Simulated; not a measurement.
# ZnBr2 (model cell, started as rutile), mode at Γ of 46.1i cm⁻¹, pattern of space group no. 31: energy from the parent against largest atomic shift, fitted and tested on a withheld row

System: ZnBr2 (model cell, started as rutile), mode at Γ of 46.1i cm⁻¹, pattern of space group no. 31, 2 Zn and 4 Br in the cell. Cell as run: a = 6.378, b = 6.378, c = 3.710 Å, angles 90.0, 90.0, 90.0°, 6 atoms. From the study “What ZnBr2 (model cell, started as rutile) distorts into”.

Method: DFT PBEsol, scalar-relativistic, plane waves, PAW. Settings shared by all rows: cutoff 420 eV, 4×4×6 k-mesh. Each path keeps the symmetry of its pattern, so a lower phase may lie along a pattern not tried. The starting cell was built on a prototype and not taken from a measurement, so the phase need not exist.

Results; the value marked ? is withheld:

```
largest atomic shift (Å)  energy from the parent (meV/atom)
                       0                               0.00
                    0.04                                  ?
                    0.08                              -0.65
                    0.14                              -1.69
                    0.22                              -2.56
                    0.32                               1.34
                    0.45                              29.72
```

Q: Fit the rows given and predict the energy from the parent at largest atomic shift = 0.04 Å.

**Law.** Measured from the parent, where it is zero, the energy is expanded in even powers of the amplitude, as for a mode whose two signs are alike. In symbols, E = c2 u² + c4 u⁴ + c6 u⁶, with energy from the parent in meV/atom.

**Fit.** Least squares on 5 rows gives c2 = -108.348, c4 = 1110.23 and c6 = 738.74.

```
largest atomic shift (Å)  computed     fit  computed − fit
                    0.08     -0.65  -0.648          -0.002
                    0.14     -1.69  -1.692           0.002
                    0.22     -2.56  -2.560           0.000
                    0.32      1.34   1.340           0.000
                    0.45     29.72  29.720           0.000
```

The quadratic term is negative, so the parent is unstable along this mode; the fit's minimum lies at u = 0.216 Å, 2.56 meV/atom down.

**Prediction.** At largest atomic shift = 0.04 Å the law predicts -0.171 meV/atom. The computed value is -0.17 meV/atom, within one unit of its last digit of the prediction. The row lies between zero, where the law vanishes, and the first fitted row, so this is an interpolation. The miss is of the size of the rounding of the printed values.

Wall times in the study that this comes from, which may hold more runs than are used here (PBEsol, ZnBr2, cutoff 420 eV), all on 8 threads of Intel Xeon 6975P-C (Granite Rapids), shared host:

| run | atoms | k-mesh | q-mesh | runs | wall time |
| --- | --- | --- | --- | --- | --- |
| SCF | 6 | 4×4×4 | – | 1 | 1.8 s |
| cell relaxation | 6 | 4×4×6 | – | 2 | 4.1 to 8.4 s each |
| DFPT phonons and Raman tensors | 6 | 4×4×6 | 1×1×2 | 1 | 3.2 min |
| SCF | 12 | 4×4×4 | – | 20 | 3.5 to 4.8 s each |
| cell relaxation | 12 | 4×4×4 | – | 3 | 48 to 70 s each |
| SCF | 6 | 4×4×6 | – | 7 | 1.3 to 2.5 s each |

[Logs are printed without paths, hosts, clocks, repeated set-up lines and the standing remarks that a program may print on its own settings, such as how far it seeks lower states.]

[Hosts, paths, dates, database ids (printed as entryN), source tags and the programs' standing remarks are cut or masked in the printed files.]
